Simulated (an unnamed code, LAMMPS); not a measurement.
# Glassy 63SiO2-14B2O3-11Na2O-11CaO (mol %) (111 atoms) in motion, part 2 of 3

How do the atoms of glassy 63SiO2-14B2O3-11Na2O-11CaO (mol %) (111 atoms) move, and what local order do they keep?

unnamed code; Kohn-Sham DFT, PBE, PAW (set soft_2), plane waves.

The cell: 22 Si, 10 B, 8 Na, 4 Ca and 67 O. The quench rate of 300 K/ps is orders of magnitude faster than experiment. The starting topology of bonds comes from the classical model. Only the Γ point is sampled, in a cell whose shortest periodic width is 11 Å.

So far. Step 3 (Single point at the start): Neighbours are counted within 2.08 Å (O-Si), 1.83 Å (O-B), 3.08 Å (O-Na), 2.83 Å (O-Ca).

## 4. Dynamics at 400 K

A Langevin thermostat couples each atom to a heat bath, at the price of damped dynamics. The time step is 1.0 fs.

input.yaml reads:

```yaml
crystal:
  lattice:
    - [11.21943, 0.0, 0.0]
    - [0.0, 11.21943, 0.0]
    - [0.0, 0.0, 11.21943]
  atoms:
    [... the 111 atom lines of step 3 ...]
kpoints:
  mp_grid: { grid: [1, 1, 1] }
hamiltonian:
  xc: pbe
scf:
  occupations: { method: fixed }
output:
  forces: true
md:
  timestep: 1.0
  n_steps: 214
  ensemble: nvt_langevin
  temperature: 400
  initial_velocities: maxwell_boltzmann
  seed: 596
```

Launch:

```sh
> dft run input.yaml --threads 4 --pin off --max-ram 8192MiB --backend cpu --events-out ev --progress --plain --runs-dir out
```

Numbers of over 12 decimals in the logs are rounded to 6 here.

What it wrote:

```text
Warning: md: disabling space-group detection — thermal motion breaks the input geometry's symmetry, so no spatial operation reduces the k-mesh or symmetrises the density; time reversal is kept, so that k and −k are solved as one point where they differ and the mesh holds both, and exact exchange and, on two spinor components, a DFT+U term hold to it where the run has them: [...]
[...]
Crystal: 111 atoms, lattice volume = 1412.253 Å³
Basis set: ecut = 420 eV, 27609 PW (Γ), exchange–correlation on 150×150×150 points (8 copies of the dense FFT grid, shifted against one another)
Bands: 427, of which v1, the nominal top of the filled ones, is band 316 counted from 1 (315 counted from 0)
Symmetry: 1 space group operations
k-points: 1
[...]
SCF iter   1: F=—  HF=-72830.762598 eV  |F-HF|=—  |Δ(HF+E_count)|=         —  Δρ=2.77e-3  dr2=1.36e-1  ethr=1.77e-3  ⟨swp⟩=7.0  Hψ=1586  notcnv=0  defer=106
[...]
SCF iter  10: F=-72830.751153 eV  HF=-72830.751153 eV  |F-HF|=5.02e-9  |Δ(HF+E_count)|=   4.93e-8  Δρ=1.62e-6  dr2=3.11e-8  ethr=1.58e-11  ⟨swp⟩=4.0  Hψ=1204  notcnv=0
SCF 1 converged in 10 iterations: F = -72830.751153 eV  dr2 = 3.11e-8
[...]
md step     0: t =     0.00 fs  T =   396.4 K  F+E_penalty+E_count = -72830.75115298 eV  E_kin = 5.687440 eV  (10 SCF iters)
[... from here on, the SCF cycles and remarks between the steps are left out ...]
md step     1: t =     1.00 fs  T =   404.1 K  F+E_penalty+E_count = -72830.83716881 eV  E_kin = 5.798142 eV  (8 SCF iters)
md step     2: t =     2.00 fs  T =   415.1 K  F+E_penalty+E_count = -72830.98937782 eV  E_kin = 5.956489 eV  (8 SCF iters)
md step     3: t =     3.00 fs  T =   422.3 K  F+E_penalty+E_count = -72831.20083086 eV  E_kin = 6.058517 eV  (9 SCF iters)
md step     4: t =     4.00 fs  T =   448.3 K  F+E_penalty+E_count = -72831.43969494 eV  E_kin = 6.431522 eV  (9 SCF iters)
md step     5: t =     5.00 fs  T =   458.7 K  F+E_penalty+E_count = -72831.65838466 eV  E_kin = 6.581779 eV  (6 SCF iters)
md step     6: t =     6.00 fs  T =   475.8 K  F+E_penalty+E_count = -72831.84805240 eV  E_kin = 6.826640 eV  (6 SCF iters)
md step     7: t =     7.00 fs  T =   481.0 K  F+E_penalty+E_count = -72831.99413739 eV  E_kin = 6.901703 eV  (6 SCF iters)
md step     8: t =     8.00 fs  T =   482.4 K  F+E_penalty+E_count = -72832.08567507 eV  E_kin = 6.921990 eV  (6 SCF iters)
md step     9: t =     9.00 fs  T =   472.9 K  F+E_penalty+E_count = -72832.12012689 eV  E_kin = 6.785100 eV  (6 SCF iters)
md step    10: t =    10.00 fs  T =   478.0 K  F+E_penalty+E_count = -72832.11467820 eV  E_kin = 6.857753 eV  (9 SCF iters)
md step    11: t =    11.00 fs  T =   471.7 K  F+E_penalty+E_count = -72832.09653940 eV  E_kin = 6.767592 eV  (6 SCF iters)
md step    12: t =    12.00 fs  T =   467.2 K  F+E_penalty+E_count = -72832.09688196 eV  E_kin = 6.703494 eV  (6 SCF iters)
md step    13: t =    13.00 fs  T =   475.6 K  F+E_penalty+E_count = -72832.11641953 eV  E_kin = 6.823707 eV  (6 SCF iters)
md step    14: t =    14.00 fs  T =   481.0 K  F+E_penalty+E_count = -72832.11243308 eV  E_kin = 6.900852 eV  (6 SCF iters)
md step    15: t =    15.00 fs  T =   474.8 K  F+E_penalty+E_count = -72832.07063985 eV  E_kin = 6.812423 eV  (6 SCF iters)
md step    16: t =    16.00 fs  T =   460.3 K  F+E_penalty+E_count = -72831.99694024 eV  E_kin = 6.604969 eV  (6 SCF iters)
md step    17: t =    17.00 fs  T =   450.1 K  F+E_penalty+E_count = -72831.89560750 eV  E_kin = 6.457488 eV  (6 SCF iters)
md step    18: t =    18.00 fs  T =   442.7 K  F+E_penalty+E_count = -72831.77915440 eV  E_kin = 6.351143 eV  (6 SCF iters)
md step    19: t =    19.00 fs  T =   435.0 K  F+E_penalty+E_count = -72831.67005049 eV  E_kin = 6.241858 eV  (6 SCF iters)
md step    20: t =    20.00 fs  T =   431.7 K  F+E_penalty+E_count = -72831.58174252 eV  E_kin = 6.193607 eV  (8 SCF iters)
md step    21: t =    21.00 fs  T =   426.5 K  F+E_penalty+E_count = -72831.51111392 eV  E_kin = 6.119654 eV  (6 SCF iters)
md step    22: t =    22.00 fs  T =   417.5 K  F+E_penalty+E_count = -72831.44977290 eV  E_kin = 5.990741 eV  (6 SCF iters)
md step    23: t =    23.00 fs  T =   419.6 K  F+E_penalty+E_count = -72831.39950475 eV  E_kin = 6.020785 eV  (6 SCF iters)
[...]
md step   207: t =   207.00 fs  T =   512.2 K  F+E_penalty+E_count = -72834.42153490 eV  E_kin = 7.349366 eV  (6 SCF iters)
md step   208: t =   208.00 fs  T =   520.6 K  F+E_penalty+E_count = -72834.39557701 eV  E_kin = 7.469950 eV  (6 SCF iters)
md step   209: t =   209.00 fs  T =   506.1 K  F+E_penalty+E_count = -72834.34395951 eV  E_kin = 7.261936 eV  (6 SCF iters)
md step   210: t =   210.00 fs  T =   495.8 K  F+E_penalty+E_count = -72834.30245216 eV  E_kin = 7.113089 eV  (8 SCF iters)
md step   211: t =   211.00 fs  T =   490.8 K  F+E_penalty+E_count = -72834.29691986 eV  E_kin = 7.042492 eV  (6 SCF iters)
md step   212: t =   212.00 fs  T =   488.6 K  F+E_penalty+E_count = -72834.33615657 eV  E_kin = 7.010276 eV  (6 SCF iters)
md step   213: t =   213.00 fs  T =   488.9 K  F+E_penalty+E_count = -72834.41544979 eV  E_kin = 7.015151 eV  (6 SCF iters)
md step   214: t =   214.00 fs  T =   498.5 K  F+E_penalty+E_count = -72834.50742917 eV  E_kin = 7.151892 eV  (8 SCF iters)
SCF converged after 8 iterations
Free energy (F): -72834.507429 eV
[...]
Internal energy: -72834.507429 eV  (E = F + TS)
E sigma→0 (E₀):  -72834.507429 eV
Fermi energy:    4.063223 eV
[...]
--- Forces (eV/Å), atoms counted from 1 ---
  atom   1  Si    -0.42847989    -1.11306210    -0.29420338
  atom   2  Si    -2.35788210     0.71885728     1.03358746
  atom   3  Si     0.12806895    -0.48407924     0.20085936
  atom   4  Si     2.97401851     0.90375347    -0.63118144
  atom   5  Si     0.08442192     0.65683529    -0.03513126
  atom   6  Si     0.94570781     1.35695243    -2.38314524
  atom   7  Si     0.27996364    -0.94360963    -0.12796057
  atom   8  Si     0.54409150     0.71818731     0.27340893
  atom   9  Si     1.28846025     0.93518870    -0.83455709
  atom  10  Si    -0.40914170     0.81653464     2.16932084
  atom  11  Si     0.91402965     0.47568205     1.57469073
  atom  12  Si    -0.39785035     0.09052382    -0.53376614
  atom  13  Si    -0.62367750    -0.08821718     0.04528037
  atom  14  Si    -1.10877026     1.85836471     1.38930596
[...]
atom 110  O      0.66777564     0.04031489     0.08715184
  atom 111  O     -2.68914421    -1.16770081     0.30603998
  max |Σ_I F_I| component: 1.90e-4 eV/Å
--- MD trajectory: 214 steps, t = 0.0 → 214.0 fs ---
  final state: T = 498.5 K   F+E_penalty+E_count = -72834.50742917 eV   E_kin = 7.151892 eV
```

Elapsed: 32 min, on 4 threads of Arm Neoverse V2, shared host; peak memory 2 GiB; 2.1 h of CPU time.

The program notes that it switched symmetry off.

Rows from the run:

| time (fs) | T (K) | potential (meV/atom) |
| --- | --- | --- |
| 0.0 | 396 | 0.0 |
| 14.0 | 481 | -12.3 |
| 29.0 | 437 | -9.1 |
| 43.0 | 502 | -16.9 |
| 57.0 | 521 | -17.7 |
| 71.0 | 462 | -21.1 |
| 86.0 | 429 | -18.0 |
| 100.0 | 506 | -30.1 |
| 114.0 | 463 | -26.8 |
| 128.0 | 470 | -25.1 |
| 143.0 | 433 | -22.6 |
| 157.0 | 413 | -24.0 |
| 171.0 | 448 | -28.3 |
| 185.0 | 413 | -23.1 |
| 200.0 | 430 | -27.1 |
| 214.0 | 498 | -33.8 |

Mean square displacement from the first frame to the last: Si 0.10 Å², B 0.11 Å², Na 0.60 Å², Ca 0.077 Å², O 0.18 Å².

Mean square displacement against time lag:

| time lag (fs) | B (Å²) | Ca (Å²) | Na (Å²) | O (Å²) | Si (Å²) |
| --- | --- | --- | --- | --- | --- |
| 1.0 | 1.1e-4 | 3.2e-5 | 6.2e-5 | 6.9e-5 | 4.0e-5 |
| 9.0 | 0.00705 | 0.00243 | 0.00493 | 0.00506 | 0.00293 |
| 14.0 | 0.0134 | 0.00564 | 0.0117 | 0.0109 | 0.00619 |
| 23.0 | 0.0206 | 0.0141 | 0.0304 | 0.0225 | 0.0122 |
| 31.0 | 0.0226 | 0.0238 | 0.0529 | 0.0325 | 0.0166 |
| 40.0 | 0.0249 | 0.0361 | 0.0835 | 0.0432 | 0.0210 |
| 45.0 | 0.0267 | 0.0432 | 0.102 | 0.0485 | 0.0235 |
| 54.0 | 0.0318 | 0.0556 | 0.138 | 0.0566 | 0.0276 |
| 62.0 | 0.0375 | 0.0658 | 0.171 | 0.0630 | 0.0309 |
| 67.0 | 0.0406 | 0.0715 | 0.190 | 0.0671 | 0.0330 |
| 76.0 | 0.0457 | 0.0806 | 0.223 | 0.0746 | 0.0371 |
| 84.0 | 0.0510 | 0.0872 | 0.249 | 0.0815 | 0.0406 |
| 93.0 | 0.0562 | 0.0932 | 0.274 | 0.0896 | 0.0444 |
| 98.0 | 0.0582 | 0.0959 | 0.287 | 0.0943 | 0.0466 |
| 107.0 | 0.0628 | 0.0991 | 0.308 | 0.103 | 0.0509 |

Over the second half of 214 fs the temperature averages 447 K with swings of 28 K r.m.s. From first frame to last Na has the largest mean square displacement, 0.60 Å² at the end; the farthest move is 1.02 Å. The run spans 0.21 ps, too short for its means to be equilibrium values.

## 5. Local order late in the run

The g(r) is a mean over the second half; what follows it is taken at the last frame.

Bonds before and after, by the cutoffs listed below:

| pair | bonds before | bonds after | mean before (Å) | mean after (Å) | spread before (Å) | spread after (Å) |
| --- | --- | --- | --- | --- | --- | --- |
| O-Si | 88 | 88 | 1.639 | 1.639 | 0.032 | 0.049 |
| O-B | 35 | 34 | 1.444 | 1.435 | 0.050 | 0.094 |
| O-Ca | 24 | 21 | 2.470 | 2.398 | 0.102 | 0.134 |

Density 2.52 g/cm³, 12.72 Å³ an atom.

Mean of 13 frames. g(r), total and by pair (bins of 0.2 Å):

| r (Å) | total | O-O | O-Si | O-B | O-Na | O-Ca | Si-Si |
| --- | --- | --- | --- | --- | --- | --- | --- |
| 1.30 | 0.68 | 0.00 | 0.00 | 6.28 | 0.00 | 0.00 | 0.00 |
| 1.50 | 1.44 | 0.00 | 2.68 | 7.37 | 0.00 | 0.00 | 0.00 |
| 1.70 | 2.37 | 0.00 | 9.75 | 0.33 | 0.00 | 0.00 | 0.00 |
| 1.90 | 0.01 | 0.00 | 0.04 | 0.02 | 0.00 | 0.00 | 0.00 |
| 2.10 | 0.08 | 0.01 | 0.00 | 0.06 | 0.47 | 0.59 | 0.00 |
| 2.30 | 0.72 | 0.87 | 0.00 | 0.01 | 3.00 | 3.29 | 0.00 |
| 2.50 | 1.12 | 2.29 | 0.00 | 0.01 | 1.62 | 2.69 | 0.00 |
| 2.70 | 1.43 | 3.04 | 0.03 | 0.11 | 1.29 | 0.71 | 0.09 |
| 2.90 | 0.98 | 1.08 | 0.27 | 0.35 | 0.80 | 0.74 | 2.40 |
| 3.10 | 0.82 | 0.65 | 0.66 | 0.66 | 0.80 | 0.36 | 3.16 |
| 3.30 | 0.93 | 0.69 | 1.17 | 1.35 | 0.55 | 0.82 | 0.64 |
| 3.50 | 0.97 | 0.68 | 1.14 | 1.67 | 0.88 | 0.70 | 0.10 |
| 3.70 | 1.01 | 0.74 | 1.36 | 1.60 | 0.83 | 0.71 | 0.36 |
| 3.90 | 1.09 | 0.71 | 1.59 | 1.64 | 0.96 | 0.90 | 0.85 |
| 4.10 | 1.02 | 0.66 | 1.48 | 1.23 | 1.21 | 0.79 | 0.70 |
| 4.30 | 1.06 | 0.94 | 1.27 | 0.73 | 1.17 | 1.31 | 1.07 |
| 4.50 | 0.96 | 1.04 | 0.76 | 0.83 | 1.18 | 1.43 | 1.27 |
| 4.70 | 1.05 | 1.39 | 0.71 | 0.74 | 1.14 | 1.16 | 1.25 |
| 4.90 | 1.06 | 1.48 | 0.63 | 0.71 | 1.12 | 1.07 | 1.21 |
| 5.10 | 1.02 | 1.21 | 0.89 | 0.84 | 0.90 | 1.11 | 1.03 |
| 5.30 | 0.94 | 0.97 | 0.97 | 1.04 | 0.84 | 0.87 | 0.88 |
| 5.50 | 0.95 | 0.92 | 1.00 | 1.09 | 0.95 | 0.51 | 1.27 |

Bonds by pair of elements; cutoffs follow the first minimum of g(r), held within bounds set by covalent radii, and pairs that aren't listed don't count as bonded:

| pair A-B | cutoff (Å) | bonds | mean length (Å) | spread (Å) | shortest (Å) | B about A | A about B |
| --- | --- | --- | --- | --- | --- | --- | --- |
| O-Si | 2.16 | 88 | 1.64 | 0.049 | 1.54 | 1.31 | 4 |
| O-B | 1.83 | 34 | 1.44 | 0.094 | 1.26 | 0.507 | 3.4 |
| O-Na | 3.02 | 42 | 2.52 | 0.238 | 2.14 | 0.627 | 5.25 |
| O-Ca | 2.83 | 21 | 2.40 | 0.134 | 2.16 | 0.313 | 5.25 |

The cutoff for O-Na falls short of the minimum of g(r), so counts run low and odd coordinations can be artefacts.

How many atoms have how many bonded neighbours:

| element | mean | 2 | 3 | 4 | 5 | 6 | 7 |
| --- | --- | --- | --- | --- | --- | --- | --- |
| B | 3.4 | 0 | 6 | 4 | 0 | 0 | 0 |
| Ca | 5.25 | 0 | 0 | 1 | 1 | 2 | 0 |
| Na | 5.25 | 0 | 1 | 0 | 4 | 2 | 1 |
| O | 2.76 | 26 | 32 | 8 | 1 | 0 | 0 |
| Si | 4 | 0 | 0 | 22 | 0 | 0 | 0 |

Bond angles (no mean is given where the spread exceeds 20°):

| angle | count | mean (°) | spread (°) |
| --- | --- | --- | --- |
| O-Si-O | 132 | 109 | 7.4 |
| O-Na-O | 94 | - | - |
| Na-O-Si | 47 | 108 | 19.7 |
| O-Ca-O | 46 | - | - |
| O-B-O | 42 | 114 | 8.6 |

Oxygen atoms by the number of network formers (Si, P, Ge, B, Al, As, Ga) bound to them:

| network formers bound to O | O atoms | per cent |
| --- | --- | --- |
| 0 | 0 | 0 |
| 1 | 12 | 17.9 |
| 2 | 55 | 82.1 |

Network units: each former by its oxygen neighbours and how many of them bridge to another former:

| former | O neighbours | bridging O | atoms |
| --- | --- | --- | --- |
| Si | 4 | 3 | 9 |
| Si | 4 | 4 | 13 |
| B | 3 | 1 | 1 |
| B | 3 | 3 | 5 |
| B | 4 | 3 | 1 |
| B | 4 | 4 | 3 |

Bond length by coordination (bonds to H left out):

| element | coordination | atoms | mean bond length (Å) |
| --- | --- | --- | --- |
| B | 3 | 6 | 1.39 |
| B | 4 | 4 | 1.49 |
| Ca | 4 | 1 | 2.32 |
| Ca | 5 | 1 | 2.40 |
| Ca | 6 | 2 | 2.42 |
| Na | 3 | 1 | 2.51 |
| Na | 5 | 4 | 2.50 |
| Na | 6 | 2 | 2.5 |
| Na | 7 | 1 | 2.59 |
| O | 2 | 26 | 1.58 |
| O | 3 | 32 | 1.94 |
| O | 4 | 8 | 2.14 |
| O | 5 | 1 | 2.34 |

Rings of the network by King's shortest-path rule, up to 12 atoms, one path for each pair of neighbours; H, halogens, alkali and alkaline-earth atoms are left out, and the last column divides by all other atoms, bonded or not:

| ring size (atoms) | rings | per network atom |
| --- | --- | --- |
| 6 | 2 | 0.02 |
| 8 | 4 | 0.04 |
| 10 | 5 | 0.051 |
| 12 | 10 | 0.101 |

First main peaks of g(r), for some of the pairs, lie near 2.6 Å (O-O), 1.6 Å (O-Si), 1.4 Å (O-B), 2.3 Å (O-Na), 2.4 Å (O-Ca) and 3.0 Å (Si-Si). The O-Si-O angle averages 109° with a spread of 7°. 82 % of the oxygens bridge two formers (Si and B) and 18 % are non-bridging. The commonest Si unit has 4 oxygens, 4 of them shared with other formers (13 of 22 atoms). Rings of 12 atoms are the most common (48 % of those counted); sizes run from 6 to 12, where the search stops.

(Part 2 of 3 ends here.)

[Logs are printed without paths, hosts, clocks, repeated set-up lines and the standing remarks that a program may print on its own settings, such as how far it seeks lower states.]

[Hosts, paths, dates, database ids (printed as entryN), source tags and the programs' standing remarks are cut or masked in the printed files.]
